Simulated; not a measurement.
## PtS2 (P-3m1): modes against uniaxial strain along c

Wanted: the shifts of the zone-centre modes of PtS2 (P-3m1) with strain.

Program: an electronic-structure code. Level of theory: DFT PBE+D3(BJ), scalar-relativistic, plane waves, PAW; PAW set soft_1. Results are calculated unless marked as measured.

Report form: the programs' logs are mostly left out.

**1. Starting point**

It takes space group P-3m1 (No. 164, trigonal). Conventional cell: a = 3.543 Å, b = 3.543 Å, c = 5.039 Å, α = 90.00°, β = 90.00°, γ = 120.00°. S has 3 Pt at 2.34 Å nearest. Nearest to Pt lie 6 S at 2.34 Å. Farther neighbours and most contacts between anions are not listed.

Coordinates:

```cif
data_structure
_symmetry_space_group_name_H-M 'P 1'
_symmetry_Int_Tables_number 1
_cell_length_a 3.5432
_cell_length_b 3.5432
_cell_length_c 5.0388
_cell_angle_alpha 90.000
_cell_angle_beta 90.000
_cell_angle_gamma 120.000
_cell_volume 54.78
loop_
_atom_site_label
_atom_site_type_symbol
_atom_site_fract_x
_atom_site_fract_y
_atom_site_fract_z
_atom_site_occupancy
S1 S 0.33333 0.66667 0.22700 1
S2 S 0.66667 0.33333 0.77300 1
Pt3 Pt 0.00000 0.00000 0.00000 1
```

**2. A rough relaxation first**

A rough relaxation comes first, because large forces or stress need no tight tolerances yet.

Contents of input.yaml:

```yaml
crystal:
  lattice:
    - [3.5432, 0.0, 0.0]
    - [-1.7716, 3.0685012107, 0.0]
    - [0.0, 0.0, 5.0388]
  atoms:
    - { symbol: S, position: [0.33333333, 0.66666667, 0.227] }
    - { symbol: S, position: [0.66666667, 0.33333333, 0.773] }
    - { symbol: Pt, position: [0.0, 0.0, 0.0] }
kpoints:
  mp_grid: { grid: [6, 6, 4] }
hamiltonian:
  xc: pbe
  dispersion: d3bj
  pseudopotentials: { kind: paw, paw: { folder: soft_1 } }
scf:
  occupations: { method: gaussian, width: 0.1 }
output:
  forces: true
  stress: true
  eigenvalues: true
relax:
  adjacent_minimum: "off"
  f_tol: 0.05
  max_steps: 80
  cell: { stress_tol: 0.5 }
```

Started as:

```console
$ dft run input.yaml --threads 4 --pin off --max-ram 10240MiB --backend cpu --events-out ev --progress --plain --runs-dir out
```

Run time: 2.9 s. Hardware: 4 threads of Arm Neoverse V1, shared host; peak memory 0.33 GiB; 9.6 s of CPU time.

The steps of the relaxation:

```csv
step,energy less that of the first step (eV),largest force component (eV/Å),pressure (GPa),volume (Å³)
1,0.0000,1.2926,7.80,54.78
2,-0.1164,0.2903,0.78,51.90
3,-0.1359,0.0438,-0.80,53.24
4,-0.1374,0.0102,-0.21,52.75
5*,-0.1369,0.0102,-0.22,52.75
```

Relaxation steps marked * repeat the geometry before them on a plane-wave basis chosen anew for their cell, so energy and pressure can jump there.

Forces are held to the 12 operations that the run works with; a distortion that breaks them can't arise in this run.

```csv
"conventional cell, symmetrised",before,after,change
a (Å),3.543,3.578,+1.0 %
b (Å),3.543,3.578,+1.0 %
c (Å),5.039,4.758,-5.6 %
volume (Å³/atom),18.26,17.58,-3.7 %
```

The atoms that moved most (Å, as changes of fractional coordinates times the final cell):

```csv
atom,dx,dy,dz,length
S2,0.000,0.000,-0.131,0.131
S1,0.000,0.000,0.131,0.131
```

The relaxed structure:

```xyz
3
Lattice="3.5780 0.0000 0.0000 -1.7890 3.0986 0.0000 0.0000 0.0000 4.7581" Properties=species:S:1:pos:R:3 pbc="T T T"
S     0.0000    2.0657    1.2114
S     1.7890    1.0329    3.5467
Pt    0.0000    0.0000    0.0000
```

A gap read on the k-mesh alone can miss the band edges.

This step gave:

* pressure: -0.2158 GPa
* volume per atom: 17.58 Å³
* gap on the k-mesh: 0.2084 eV

In this step the volume went from 18.26 to 17.58 Å³/atom.

**3. Bringing the structure to rest**

The cell and atoms are relaxed, since residual forces and stress would shift the frequencies.

Contents of input.yaml:

```yaml
crystal:
  lattice:
    - [3.5779774365, 0.0, 0.0]
    - [-1.7889887182, 3.0986193542, 0.0]
    - [0.0, 0.0, 4.7581335468]
  atoms:
    - { symbol: S, position: [0.3333333333, 0.6666666667, 0.2546022711] }
    - { symbol: S, position: [0.6666666667, 0.3333333333, 0.7453977289] }
    - { symbol: Pt, position: [0.0, 0.0, 0.0] }
kpoints:
  mp_grid: { grid: [12, 12, 8] }
hamiltonian:
  xc: pbe
  dispersion: d3bj
  pseudopotentials: { kind: paw, paw: { folder: soft_1 } }
scf:
  occupations: { method: gaussian, width: 0.01 }
output:
  forces: true
  stress: true
  eigenvalues: true
  write_density: true
  write_potential: true
  elf: true
  volumetric_format: npy
relax:
  adjacent_minimum: "off"
  f_tol: 0.005
  max_steps: 80
  cell: { stress_tol: 0.05 }
```

Wall time 13 s (4 threads); peak memory 0.43 GiB; 48 s of CPU time.

Relaxation path:

```csv
step,energy less that of the first step (eV),largest force component (eV/Å),pressure (GPa),volume (Å³)
1,0.0000,0.0081,-0.28,52.75
2,-0.0016,0.0026,0.01,52.22
3,-0.0022,0.0223,0.07,51.74
4,-0.0023,0.0059,-0.02,51.84
5,-0.0023,0.0007,0.00,51.86
6*,-0.0021,0.0008,0.00,51.86
```

Relaxation steps marked * repeat the geometry before them on a plane-wave basis chosen anew for their cell, so energy and pressure can jump there.

The run keeps the 12 symmetry operations that it works with, so distortions that break them were not tested.

```csv
"conventional cell, symmetrised",before,after,change
a (Å),3.578,3.583,+0.1 %
b (Å),3.578,3.583,+0.1 %
c (Å),4.758,4.664,-2.0 %
volume (Å³/atom),17.58,17.29,-1.7 %
```

The atoms that moved most (Å, as changes of fractional coordinates times the final cell):

```csv
atom,dx,dy,dz,length
S1,0.000,0.000,0.019,0.019
S2,0.000,0.000,-0.019,0.019
```

Final coordinates:

```cif
data_structure
_symmetry_space_group_name_H-M 'P 1'
_symmetry_Int_Tables_number 1
_cell_length_a 3.5831
_cell_length_b 3.5831
_cell_length_c 4.6639
_cell_angle_alpha 90.000
_cell_angle_beta 90.000
_cell_angle_gamma 120.000
_cell_volume 51.86
loop_
_atom_site_label
_atom_site_type_symbol
_atom_site_fract_x
_atom_site_fract_y
_atom_site_fract_z
_atom_site_occupancy
S1 S 0.33333 0.66667 0.25865 1
S2 S 0.66667 0.33333 0.74135 1
Pt3 Pt 0.00000 0.00000 0.00000 1
```

Numbers from this step:

```yaml
pressure: 6.43e-4 GPa
volume_per_atom: 17.29 Å³
gap_on_the_k_mesh: 0.05737 eV
```

Valence density in the ac plane at fractional y = 0.333, with atoms of S within 0.2 Å of it. It is the smooth field of the valence electrons, not physical close to the nuclei.

Values in e/Å³, 18 rows by 14 columns, each cell a mean:
```
0.4 0.5 0.6 0.6 0.5 0.4 0.4 0.4 0.5 0.5 0.5 0.5 0.4 0.4
0.4 0.4 0.5 0.4 0.4 0.4 0.5 0.7 0.8 0.9 0.9 0.8 0.6 0.5
0.4 0.3 0.3 0.3 0.3 0.4 0.7 1.0 1.0 0.9 1.0 1.0 0.8 0.5
0.3 0.2 0.2 0.2 0.3 0.5 0.8 1.1 0.8 0.4 0.6 1.0 1.0 0.6
0.3 0.2 0.1 0.1 0.2 0.4 0.8 1.1 0.7 0.3 0.5 1.0 0.9 0.6
0.2 0.1 0.1 0.1 0.2 0.3 0.6 1.0 1.0 0.8 0.9 1.1 0.9 0.5
0.1 0.1 0.1 0.1 0.1 0.2 0.4 0.8 1.1 1.2 1.2 0.9 0.6 0.3
0.1 0.1 0.1 0.1 0.1 0.2 0.3 0.5 0.7 0.8 0.8 0.6 0.4 0.2
0.1 0.1 0.1 0.1 0.1 0.1 0.2 0.3 0.4 0.4 0.4 0.3 0.2 0.1
0.1 0.1 0.1 0.1 0.1 0.1 0.1 0.1 0.1 0.2 0.1 0.1 0.1 0.1
0.2 0.2 0.2 0.2 0.2 0.1 0.1 0.1 0.1 0.1 0.1 0.1 0.1 0.1
0.2 0.3 0.3 0.3 0.3 0.2 0.1 0.1 0.1 0.0 0.0 0.1 0.1 0.1
0.3 0.4 0.5 0.5 0.4 0.2 0.1 0.1 0.0 0.0 0.0 0.1 0.1 0.2
0.4 0.5 0.6 0.6 0.4 0.3 0.2 0.1 0.1 0.0 0.0 0.1 0.1 0.2
0.4 0.5 0.6 0.6 0.5 0.3 0.2 0.1 0.1 0.0 0.1 0.1 0.1 0.2
0.4 0.6 0.7 0.6 0.5 0.3 0.2 0.1 0.1 0.1 0.1 0.1 0.2 0.2
0.4 0.6 0.7 0.7 0.5 0.3 0.2 0.2 0.1 0.1 0.1 0.1 0.2 0.3
0.5 0.6 0.7 0.7 0.5 0.4 0.3 0.2 0.2 0.2 0.2 0.2 0.2 0.3
```
Columns run along a (3.6 Å), rows up along c (4.7 Å). Atoms in or near the plane, at fractional coordinates: S at (0.67, 0.74).

Electrostatic potential energy in the ac plane at fractional y = 0.333, with atoms of S within 0.2 Å of it. With pseudopotentials it is smooth inside the atoms' cores, unlike the true potential.

Ten even steps from '_' (-30 eV) to '@' (16 eV), each cell a mean:
```
%%######%%%%%%%%######%%%%%%
%%%%%%%%%%%%%%**==----++##%%
%%%%%%%%%%%%##--______..++%%
@@@@@@@@@@%%++____..____--##
@@@@@@@@@@%%++____::..__::##
@@@@@@@@@@%%**..________==##
@@@@@@@@@@@@%%++::__..--##%%
@@@@@@@@@@@@@@%%**++**##%%@@
@@@@@@@@@@@@@@@@@@%%%%@@@@@@
@@@@@@@@@@@@@@@@@@@@@@@@@@@@
@@@@@@@@@@@@@@@@@@@@@@@@@@@@
@@@@%%%%@@@@@@@@@@@@@@@@@@@@
@@%%%%%%%%@@@@@@@@@@@@@@@@@@
%%%%%%%%%%@@@@@@@@@@@@@@@@@@
%%%%%%%%%%@@@@@@@@@@@@@@@@@@
%%%%####%%%%@@@@@@@@@@@@@@@@
%%######%%%%@@@@@@@@@@@@@@@@
%%######%%%%@@@@@@@@@@@@@@%%
```
Columns run along a (3.6 Å; values clipped at the 3rd and 97th percentile), rows up along c (4.7 Å). Atoms in or near the plane, at fractional coordinates: S at (0.67, 0.74).

ELF in the ac plane at fractional y = 0.333, with atoms of S within 0.2 Å of it. It is the smooth field of the valence electrons, not physical close to the nuclei.

Ten even steps from '0' (0.02) to '9' (0.93), each cell a mean:
```
23332245666643
32332467767775
32223588634787
42223687200588
52113686100488
41013688523788
20001589999997
10000369999984
00100137899752
13432102455310
35654200111001
56775310000002
57876420000013
57776420000013
56665320000013
34443210000012
22332211111112
22332222333222
```
Columns run along a (3.6 Å), rows up along c (4.7 Å). Atoms in or near the plane, at fractional coordinates: S at (0.67, 0.74).

In this step the volume went from 17.58 to 17.29 Å³/atom.

**4. Tight relaxation**

Phonons need small forces and stress, so the relaxation is finished with tight tolerances on 12×12×8 k points.

input.yaml, the sections that differ from step 3:

```yaml
crystal:
  lattice:
    - [3.5830859634, 0.0, 0.0]
    - [-1.7915429817, 3.1030434682, 0.0]
    - [0.0, 0.0, 4.6639029698]
  atoms:
    - { symbol: S, position: [0.3333333333, 0.6666666667, 0.2586451416] }
    - { symbol: S, position: [0.6666666667, 0.3333333333, 0.7413548584] }
    - { symbol: Pt, position: [0.0, 0.0, 0.0] }
output:
  forces: true
  stress: true
  eigenvalues: true
relax:
  adjacent_minimum: "off"
  f_tol: 0.001
  max_steps: 60
  cell: { stress_tol: 0.01 }
# kpoints, hamiltonian, scf: as in step 3
```

It took 4.8 s on 4 threads; peak memory 0.42 GiB.

Little changed from the start: no atom moved by 0.005 Å and no cell edge by 0.1 %.

The largest force component left is 0.77 meV/Å and the pressure is 0.001 GPa, within the tolerances set. The cell now holds 17.29 Å³/atom.

**5. Zone-centre response at rest**

Phonons follow from the second derivative of the energy, found here by linear response.

The modes at rest are the reference of the series.

Edit input.yaml of step 4 so:

```diff
@@ -18,9 +18,4 @@
 output:
-  forces: true
-  stress: true
   eigenvalues: true
-relax:
-  adjacent_minimum: "off"
-  f_tol: 0.001
-  max_steps: 60
-  cell: { stress_tol: 0.01 }
+phonons:
+  method: dfpt
```

Elapsed: 33 s, on 4 threads; peak memory 1.1 GiB; 2 min of CPU time.

This step gave:

| Property | Result |
| --- | --- |
| sum-rule residual before enforcement | 2.15e-5 eV/Å² |
| point group | -3m |
| highest optical mode at the zone centre (no LO-TO term) | 331.7 cm⁻¹ |
| lowest optical zone-centre mode | 294.2 cm⁻¹ |

Without the LO-TO term. Patterns of degenerate modes are one choice out of their space. The modes at Γ (shares of kinetic energy by element, %):

```csv
mode,frequency (cm⁻¹),symmetry,S %,Pt %
1,0.0,acoustic,25,75
2,0.0,acoustic,25,75
3,0.0,acoustic,25,75
4,294.2,Eg,100,0
5,294.2,Eg,100,0
6,303.1,Eu,75,25
7,303.1,Eu,75,25
8,320.2,A2u,75,25
9,331.7,A1g,100,0
```

Displacements in mode 4 (294.2 cm⁻¹), the largest set to 1:
```
S1   0.02  1.00  0.00
S2  -0.02 -1.00  0.00
Pt3  0.00  0.00  0.00
```

Displacements in mode 8 (320.2 cm⁻¹), the largest set to 1:
```
S1   0.00  0.00  1.00
S2   0.00  0.00  1.00
Pt3  0.00  0.00 -0.33
```

Before it was imposed, the acoustic sum rule was missed by 2.2e-5 eV/Å². Small misses are needed for a sound result but don't prove that mesh and cutoff are converged. The lowest optical mode is real, 294 cm⁻¹.

**6. Relaxation of a member: uniaxial strain of +4 % along c**

The cell takes a uniaxial strain of +4 % along c. The strained length and the angles are held, while the rest of the cell and the atoms relax.

input.yaml, the sections that differ from step 5:

```yaml
crystal:
  lattice:
    - [3.5724871386, 0.0, 0.0]
    - [-1.7862435693, 3.0938646168, 0.0]
    - [0.0, 0.0, 4.8504590886]
  atoms:
    - { symbol: S, position: [0.3333333335, 0.6666666665, 0.2531468319] }
    - { symbol: S, position: [0.6666666665, 0.3333333335, 0.7468531681] }
    - { symbol: Pt, position: [0.0, 0.0, 0.0] }
output:
  forces: true
  stress: true
  eigenvalues: true
relax:
  adjacent_minimum: "off"
  f_tol: 0.001
  max_steps: 60
  cell: { stress_tol: 0.01, fix: [c, angles] }
# kpoints, hamiltonian, scf: as in step 5
# phonons: removed
```

Wall time 24 s (4 threads); peak memory 0.57 GiB; 91 s of CPU time.

Step by step:

```csv
step,energy less that of the first step (eV),largest force component (eV/Å),pressure (GPa),volume (Å³)
1,0.0000,0.1341,-1.27,53.61
2,-0.0014,0.0362,-0.26,53.58
3,-0.0015,0.0005,-0.30,53.50
4,-0.0015,0.0003,-0.34,53.51
5*,-0.0015,0.0002,-0.34,53.51
```

Relaxation steps marked * repeat the geometry before them on a plane-wave basis chosen anew for their cell, so energy and pressure can jump there.

```csv
"conventional cell, symmetrised",before,after,change
a (Å),3.572,3.569,-0.1 %
b (Å),3.572,3.569,-0.1 %
c (Å),4.850,4.850,+0.0 %
volume (Å³/atom),17.87,17.84,-0.2 %
```

Final coordinates:

```
S Pt
1.0
     3.56927    0.00000    0.00000
    -1.78464    3.09108    0.00000
     0.00000    0.00000    4.85046
S Pt
2 1
Direct
  0.33333 0.66667 0.25129
  0.66667 0.33333 0.74871
  0.00000 0.00000 0.00000
```

This step gave:

| Property | Result |
| --- | --- |
| pressure | -0.3378 GPa |
| gap on the k-mesh | 0.3572 eV |
| volume per atom | 17.84 Å³ |

The largest force component left is 0.24 meV/Å.

**7. Zone-centre modes of the member: uniaxial strain of +4 % along c**

The zone-centre modes follow for uniaxial strain of +4 % along c.

input.yaml, the sections that differ from step 6:

```yaml
crystal:
  lattice:
    - [3.5692746462, 0.0, 0.0]
    - [-1.7846373231, 3.0910825167, 0.0]
    - [0.0, 0.0, 4.8504590886]
  atoms:
    - { symbol: S, position: [0.3333333333, 0.6666666667, 0.2512946461] }
    - { symbol: S, position: [0.6666666667, 0.3333333333, 0.7487053539] }
    - { symbol: Pt, position: [0.0, 0.0, 0.0] }
scf:
  occupations: { method: fixed }
output:
  eigenvalues: true
phonons:
  method: dfpt
# kpoints, hamiltonian: as in step 6
# relax: removed
```

It took 32 s on 4 threads; peak memory 1.1 GiB; 2 min of CPU time.

This step gave:

| Property | Result |
| --- | --- |
| sum-rule residual before enforcement | 3.26e-5 eV/Å² |
| highest optical mode at the zone centre (no LO-TO term) | 330.1 cm⁻¹ |
| lowest optical zone-centre mode | 294.0 cm⁻¹ |

Without the LO-TO term. Patterns of degenerate modes are one choice out of their space. The modes at Γ (shares of kinetic energy by element, %):

```csv
mode,frequency (cm⁻¹),symmetry,S %,Pt %
1,0.0,acoustic,25,75
2,0.0,acoustic,25,75
3,0.0,acoustic,25,75
4,294.0,Eg,100,0
5,294.0,Eg,100,0
6,304.2,Eu,75,25
7,304.2,Eu,75,25
8,319.5,A2u,75,25
9,330.1,A1g,100,0
```

Without the LO-TO term the lowest optical mode is real, 294 cm⁻¹, and the highest lies at 330.1 cm⁻¹.

(Continued in part 2 of 2.)

[Logs are printed without paths, hosts, clocks, repeated set-up lines and the standing remarks that a program may print on its own settings, such as how far it seeks lower states.]

[Hosts, paths, dates, database ids (printed as entryN), source tags and the programs' standing remarks are cut or masked in the printed files.]
